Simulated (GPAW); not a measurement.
```
STM contrast on WGe2As4 monolayer
1.0
     3.68559    0.00000    0.00000
    -1.84280    3.19181    0.00000
     0.00000    0.00000   28.23080
As Ge W
4 2 1
Direct
  0.00000 0.00000 0.31880
  0.33333 0.66667 0.44814
  0.33333 0.66667 0.55186
  0.00000 0.00000 0.68120
  0.33333 0.66667 0.36078
  0.33333 0.66667 0.63922
  0.00000 0.00000 0.50000
# method: GPAW, PAW setups; slab in vacuum (and 1 further level or step)
# program: GPAW 26.7.0
# settings of one run: mode pw, cutoff 400 eV, PBE, k mesh (9, 9), fermi-dirac smearing, smearing width 0.05 eV, nbands 200, dipole on, probe 6.8 Å, height 3.5 Å, vac 9 Å, STM (-2, -1, 1.5) V
# cost: 3 runs, 35 min in all on 1 thread of Arm Neoverse V2, shared host (the runs of this entry)
# notes: The images are of Tersoff-Hamann type: an s-wave tip, no tip-sample forces, heights closer than in a microscope. The layer’s cell and atoms come from the relaxation; spin-orbit coupling and temperature are left out.
# work function, upper and lower face (Fermi level placed in the gap by the smearing): 4.602 and 4.620 eV
# ionisation energy from the upper face (highest filled level on the mesh): 4.90 eV
# electron affinity from the upper face (lowest empty Kohn-Sham level on the mesh): 4.32 eV
# dipole along the normal: 0.0029 e Å, near the numerical noise
# corrugation at -2 V: 0.308 Å
# corrugation at -1 V: 0.200 Å
# corrugation at 1.5 V: 0.280 Å
```

[Logs are printed without paths, hosts, clocks, repeated set-up lines and the standing remarks that a program may print on its own settings, such as how far it seeks lower states.]

[Hosts, paths, dates, database ids (printed as entryN), source tags and the programs' standing remarks are cut or masked in the printed files.]
